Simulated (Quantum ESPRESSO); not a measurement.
# Work-function anisotropy of Pt, part 2 of 6

Wanted: work functions of Pt face by face, under two functionals.

Quantum ESPRESSO 7.5; plane-wave DFT, PBE, PseudoDojo norm-conserving pseudopotentials.

So far. Step 2 (Relaxation with pw.x of (111), PBE): The relaxation lowers the energy by 9 meV an atom. On the free atoms the largest force ends at 0.019 eV/Å.

## 3. SCF with pw.x of (111), PBE

Both faces of the slab are alike, so a plain periodic cell serves and symmetry is kept.

Level of this step: plane-wave DFT, PBE, PseudoDojo norm-conserving pseudopotentials (Quantum ESPRESSO 7.5).

The input, 111.pbe.in:

```
&control
  prefix = '111.pbe'
  outdir = './out'
  pseudo_dir = './pseudo'
  calculation = 'scf'
  tprnfor = .true.
/
&system
  ibrav = 0
  nat = 5
  ntyp = 1
  ecutwfc = 76
  ecutrho = 304
  occupations = 'smearing'
  smearing = 'mv'
  degauss = 0.02
/
&electrons
  conv_thr = 1e-07
  mixing_beta = 0.4
  electron_maxstep = 120
  mixing_mode = 'local-TF'
/
ATOMIC_SPECIES
  Pt  195.0840  Pt.dojo-sr-pbe-0.4.1-standard.upf
CELL_PARAMETERS angstrom
  2.77185858225127 0.00000000000000 0.00000000000000
  1.38592929112563 2.40049994792751 0.00000000000000
  0.00000000000000 0.00000000000000 25.05285222089334
ATOMIC_POSITIONS crystal
  Pt  0.666666666700 0.666666666700 0.314790545500
  Pt  0.000000000000 0.000000000000 0.408150431000
  Pt  0.333333333300 0.333333333300 0.500000000000
  Pt  0.666666666700 0.666666666700 0.591849569000
  Pt  0.000000000000 0.000000000000 0.685209454500
K_POINTS automatic
  12 12 1 0 0 0
```

Launch:

```bash
$ OMP_NUM_THREADS=1 mpirun -n 4 pw.x -nk 4 -in 111.pbe.in > 111.pbe.out
```

Log:

```text
[banner, memory and clock lines left out]
Program PWSCF v.7.5 starts
[citation notice left out]

[...]
Message from routine setup:
[...]
bravais-lattice index     =            0
     lattice parameter (alat)  =       5.2381  a.u.
     unit-cell volume          =    1124.9327 (a.u.)^3
     number of atoms/cell      =            5
     number of atomic types    =            1
     number of electrons       =        90.00
     number of Kohn-Sham states=           54
     kinetic-energy cutoff     =      76.0000  Ry
     charge density cutoff     =     304.0000  Ry
     scf convergence threshold =      1.0E-07
     mixing beta               =       0.4000
     number of iterations used =            8  local-TF  mixing
     Exchange-correlation= PBE
                           (   1   4   3   4   0   0   0)

[...]
PseudoPot. # 1 for Pt read from file:
     ./pseudo/Pt.dojo-sr-pbe-0.4.1-standard.upf
     Pseudo is Norm-conserving + core correction, Zval = 18.0
     Generated using ONCVPSP code by D. R. Hamann
     Using radial grid of 1374 points,  8 beta functions with:
                l(1) =   0
                l(2) =   0
                l(3) =   1
                l(4) =   1
                l(5) =   2
                l(6) =   2
                l(7) =   3
                l(8) =   3

     atomic species   valence    mass     pseudopotential
     Pt               18.00   195.08400     Pt( 1.00)

     12 Sym. Ops., with inversion, found ( 6 have fractional translation)

[...]
number of k points=    19  Marzari-Vanderbilt smearing, width (Ry)=  0.0200
[...]
Dense  grid:   100985 G-vectors     FFT dimensions: (  30,  30, 270)

     Initial potential from superposition of free atoms

     starting charge      89.9992, renormalised to      90.0000

     negative rho (up, down):  5.979E-05 0.000E+00
     Starting wfcs are   50 randomized atomic wfcs +    4 random wfcs

     per-process dynamical memory:   139.9 Mb

     Self-consistent Calculation

     iteration #  1     ecut=    76.00 Ry     beta= 0.40
     Davidson diagonalization with overlap
     ethr =  1.00E-02,  avg # of iterations =  6.7

     Threshold (ethr) on eigenvalues was too large:
     Diagonalizing with lowered threshold

     Davidson diagonalization with overlap
     ethr =  7.80E-04,  avg # of iterations =  1.2

     negative rho (up, down):  1.558E-03 0.000E+00

     total energy              =   -1305.85666722 Ry
     estimated scf accuracy    <       0.71449688 Ry

     iteration #  2     ecut=    76.00 Ry     beta= 0.40
[...]
negative rho (up, down):  3.264E-03 0.000E+00

[...]
total energy              =   -1305.83109902 Ry
     estimated scf accuracy    <       0.14504416 Ry

     iteration #  3     ecut=    76.00 Ry     beta= 0.40
[...]
negative rho (up, down):  3.849E-03 0.000E+00

[...]
total energy              =   -1305.83139100 Ry
     estimated scf accuracy    <       0.02396348 Ry

     iteration #  4     ecut=    76.00 Ry     beta= 0.40
[...]
negative rho (up, down):  3.505E-03 0.000E+00

[...]
total energy              =   -1305.83460416 Ry
     estimated scf accuracy    <       0.00109424 Ry

     iteration #  5     ecut=    76.00 Ry     beta= 0.40
[...]
negative rho (up, down):  2.791E-03 0.000E+00

[...]
total energy              =   -1305.83460577 Ry
     estimated scf accuracy    <       0.00025537 Ry

     iteration #  6     ecut=    76.00 Ry     beta= 0.40
[...]
negative rho (up, down):  1.863E-03 0.000E+00

[...]
total energy              =   -1305.83459940 Ry
     estimated scf accuracy    <       0.00003145 Ry

     iteration #  7     ecut=    76.00 Ry     beta= 0.40
[...]
negative rho (up, down):  1.320E-03 0.000E+00

[...]
total energy              =   -1305.83458591 Ry
     estimated scf accuracy    <       0.00007475 Ry

     iteration #  8     ecut=    76.00 Ry     beta= 0.40
[...]
negative rho (up, down):  2.081E-04 0.000E+00

[...]
total energy              =   -1305.83456743 Ry
     estimated scf accuracy    <       0.00000888 Ry

     iteration #  9     ecut=    76.00 Ry     beta= 0.40
[...]
negative rho (up, down):  4.161E-05 0.000E+00

[...]
total energy              =   -1305.83456621 Ry
     estimated scf accuracy    <       0.00000727 Ry

     iteration # 10     ecut=    76.00 Ry     beta= 0.40
[...]
total energy              =   -1305.83456621 Ry
     estimated scf accuracy    <       0.00000035 Ry

     iteration # 11     ecut=    76.00 Ry     beta= 0.40
[...]
End of self-consistent calculation

          k = 0.0000 0.0000 0.0000 ( 12653 PWs)   bands (ev):

   -91.1984 -91.0843 -91.0834 -90.5725 -90.5725 -45.4418 -45.2274 -45.1667
   -45.1667 -45.1240 -45.0559 -45.0559 -45.0519 -45.0519 -44.6262 -44.6262
   -44.6262 -44.6262 -44.4924 -44.4920  -2.2064  -1.1959  -0.1977   0.4576
     0.4921   3.4920   3.6023   3.8119   3.8119   3.9560   3.9560   4.0548
     4.0847   4.0847   4.5329   4.5329   4.5448   4.5448   5.0699   5.8666
     5.8666   6.1251   6.1251   6.6124   6.6124   7.1888   7.1888   7.2738
     7.4448   7.4448   7.9199  12.7777  13.1546  13.7130

          k = 0.0000 0.0962 0.0000 ( 12635 PWs)   bands (ev):

   -91.1969 -91.0828 -91.0820 -90.5710 -90.5710 -45.4353 -45.2340 -45.1810
   -45.1731 -45.1283 -45.0775 -45.0754 -45.0619 -45.0576 -44.6503 -44.6502
   -44.6322 -44.6321 -44.4898 -44.4895  -1.9613  -0.9558   0.0454   0.6894
     0.7365   3.3777   3.4384   3.6633   3.9058   3.9722   3.9915   4.0801
     4.0941   4.2664   4.3972   4.4770   4.6910   4.7209   4.7461   5.6885
     5.7267   6.1360   6.1439   6.3463   6.5496   6.6037   7.0937   7.1846
     7.4542   8.2547   9.0862  12.9307  13.3397  13.8311

[...]
the Fermi energy is     7.4661 ev

!    total energy              =   -1305.83456649 Ry
     estimated scf accuracy    <       0.00000005 Ry
     smearing contrib. (-TS)   =      -0.00161035 Ry
     internal energy E=F+TS    =   -1305.83295614 Ry

     The total energy is F=E-TS. E is the sum of the following terms:
     one-electron contribution =  -10278.09706315 Ry
     hartree contribution      =    5148.87960582 Ry
     xc contribution           =    -237.56316107 Ry
     ewald contribution        =    4060.94766225 Ry

     convergence has been achieved in  11 iterations

     Forces acting on atoms (cartesian axes, Ry/au):

     atom    1 type  1   force =     0.00000000    0.00000000    0.00075990
     atom    2 type  1   force =     0.00000000   -0.00000000   -0.00079929
     atom    3 type  1   force =     0.00000000    0.00000000    0.00000000
     atom    4 type  1   force =     0.00000000    0.00000000    0.00079929
     atom    5 type  1   force =     0.00000000   -0.00000000   -0.00075990

     Total force =     0.001560     Total SCF correction =     0.001766
     SCF correction compared to forces is large: reduce conv_thr to get better values

[...]
```

Run time: 5.2 min. Hardware: 4 MPI ranks of AMD EPYC 7571, shared host; peak memory 0.9 GiB; 21 min of CPU time.

Read from the output:

```
free energy  : -17766.7844 eV
Fermi energy : 7.466 eV
```

## 4. Electrostatic potential of (111)

plot_num = 11 writes the bare and Hartree potential. It leaves out exchange and correlation, which fade slowly, so it flattens close to the surface.

The input, 111.pbe.pot.in:

```
&inputpp
  prefix = '111.pbe'
  outdir = './out'
  filplot = '111.pbe.pot.dat'
  plot_num = 11
/
```

Launch:

```bash
$ OMP_NUM_THREADS=1 mpirun -n 4 pp.x -in 111.pbe.pot.in > 111.pbe.pot.out
```

Log:

```text
[banner, memory and clock lines left out]
Program POST-PROC v.7.5 starts

          URL

     ./out/111.pbe.save/

     IMPORTANT: XC functional enforced from input :
     Exchange-correlation= PBE
                           (   1   4   3   4   0   0   0)
     Any further DFT definition will be discarded
     Please, verify this is what you really want

     Calling punch_plot, plot_num =  11
     Writing data to file  111.pbe.pot.dat
     Message from routine chdens:
     namelist plot not found or invalid, exiting
```

Elapsed: 2 s, on 4 MPI ranks; peak memory 0.09 GiB; 6.4 s of CPU time.

Read from the output:

| Property | Result |
| --- | --- |
| work function of the upper face | 5.732 eV |
| slope of the potential above | 8.51e-5 eV/Å |
| upper vacuum line continued to the top atoms, over the Fermi level | 5.732 eV |
| work function of the lower face | 5.732 eV |
| slope of the potential below | -6.12e-5 eV/Å |
| lower vacuum line continued to the bottom atoms, over the Fermi level | 5.732 eV |

The potential energy, planar mean oscillates, so the rows of the table below give means over windows of 2.41 Å about each position, cut where the curve ends. Its maxima inside the range that stand out by 2 % of the span (Å: eV): 9.0: 0.379, 11.4: -0.216, 13.6: -0.216, 16.1: 0.379. Its minima: 7.9: -38.8, 10.2: -39.1, 12.5: -39.2, 14.8: -39.1, 17.2: -38.8.

Electrostatic potential energy of an electron; zero at the Fermi level. Potential energy, planar mean against z; means over each step:

| z (Å) | potential energy, planar mean (eV) |
| --- | --- |
| 1.21 | 5.73 |
| 3.62 | 5.73 |
| 6.03 | 3.89 |
| 8.44 | -15.2 |
| 10.85 | -16.1 |
| 13.26 | -16.4 |
| 15.67 | -15.9 |
| 18.08 | -9.66 |
| 20.48 | 5.70 |
| 22.90 | 5.73 |

## 5. Ground state of (111), LDA

The same atoms under a second functional.

Level of this step: plane-wave DFT, LDA, PseudoDojo norm-conserving pseudopotentials (Quantum ESPRESSO 7.5).

111.lda.in, as its differences from the input of step 3:

```diff
@@ -1,3 +1,3 @@
 &control
-  prefix = '111.pbe'
+  prefix = '111.lda'
   outdir = './out'
@@ -24,3 +24,3 @@
 ATOMIC_SPECIES
-  Pt  195.0840  Pt.dojo-sr-pbe-0.4.1-standard.upf
+  Pt  195.0840  Pt.dojo-sr-lda-0.4.1-standard.upf
 CELL_PARAMETERS angstrom
```

Launch:

```bash
$ OMP_NUM_THREADS=1 mpirun -n 4 pw.x -nk 4 -in 111.lda.in > 111.lda.out
```

Log:

```text
[banner, memory and clock lines left out]
Program PWSCF v.7.5 starts
[...]
Message from routine setup:
[...]
number of electrons       =        90.00
     number of Kohn-Sham states=           54
     kinetic-energy cutoff     =      76.0000  Ry
     charge density cutoff     =     304.0000  Ry
[...]
number of k points=    19  Marzari-Vanderbilt smearing, width (Ry)=  0.0200
[...]
Dense  grid:   100985 G-vectors     FFT dimensions: (  30,  30, 270)
[...]
negative rho (up, down):  6.054E-05 0.000E+00
     Starting wfcs are   50 randomized atomic wfcs +    4 random wfcs
[...]
negative rho (up, down):  2.113E-03 0.000E+00
[...]
estimated scf accuracy    <       0.80363328 Ry
[...]
negative rho (up, down):  4.289E-03 0.000E+00
[...]
estimated scf accuracy    <       0.15521114 Ry
[...]
negative rho (up, down):  5.126E-03 0.000E+00
[...]
estimated scf accuracy    <       0.02234109 Ry
[...]
negative rho (up, down):  4.873E-03 0.000E+00
[...]
estimated scf accuracy    <       0.00094919 Ry
[...]
negative rho (up, down):  4.212E-03 0.000E+00
[...]
estimated scf accuracy    <       0.00025974 Ry
[...]
negative rho (up, down):  2.639E-03 0.000E+00
[...]
estimated scf accuracy    <       0.00007802 Ry
[...]
negative rho (up, down):  1.950E-03 0.000E+00
[...]
estimated scf accuracy    <       0.00024656 Ry
[...]
negative rho (up, down):  3.740E-04 0.000E+00
[...]
estimated scf accuracy    <       0.00002264 Ry
[...]
negative rho (up, down):  2.427E-04 0.000E+00
[...]
estimated scf accuracy    <       0.00001359 Ry
[...]
negative rho (up, down):  4.172E-05 0.000E+00
[...]
estimated scf accuracy    <       0.00000043 Ry
[...]
the Fermi energy is     7.0894 ev
!    total energy              =   -1306.73636266 Ry
     estimated scf accuracy    <       0.00000006 Ry
     smearing contrib. (-TS)   =      -0.00177177 Ry
     internal energy E=F+TS    =   -1306.73459089 Ry
[...]
one-electron contribution =  -10279.96279134 Ry
     hartree contribution      =    5148.49867742 Ry
     xc contribution           =    -236.21813922 Ry
     ewald contribution        =    4060.94766225 Ry
     convergence has been achieved in  11 iterations
[...]
Total force =     0.035178     Total SCF correction =     0.001507
[...]
```

The job ended after 3.5 min (4 MPI ranks; peak memory 0.9 GiB).

Numbers from this step:

* free energy: -17779.0539 eV
* Fermi energy: 7.089 eV

## 6. Electrostatic potential of (111)

The input, 111.lda.pot.in:

```
&inputpp
  prefix = '111.lda'
  outdir = './out'
  filplot = '111.lda.pot.dat'
  plot_num = 11
/
```

Launch:

```bash
$ OMP_NUM_THREADS=1 mpirun -n 4 pp.x -in 111.lda.pot.in > 111.lda.pot.out
```

It took 2 s on 4 MPI ranks; peak memory 0.11 GiB.

This step gave:

```
work function of the upper face                                       : 6.122 eV
slope of the potential above                                          : 6.71e-5 eV/Å
upper vacuum line continued to the top atoms, over the Fermi level    : 6.122 eV
work function of the lower face                                       : 6.122 eV
slope of the potential below                                          : -4.82e-5 eV/Å
lower vacuum line continued to the bottom atoms, over the Fermi level : 6.122 eV
```

On (111) the work function under LDA lies +0.39 eV from PBE's.

(Part 2 of 6 ends here.)

[Logs are printed without paths, hosts, clocks, repeated set-up lines and the standing remarks that a program may print on its own settings, such as how far it seeks lower states.]

[Hosts, paths, dates, database ids (printed as entryN), source tags and the programs' standing remarks are cut or masked in the printed files.]

[Maps of the electrostatic potential energy from the unnamed code leave out the sawtooth potential of an applied field or a dipole correction, so their vacuum need not be flat; planar profiles and work functions include it.]
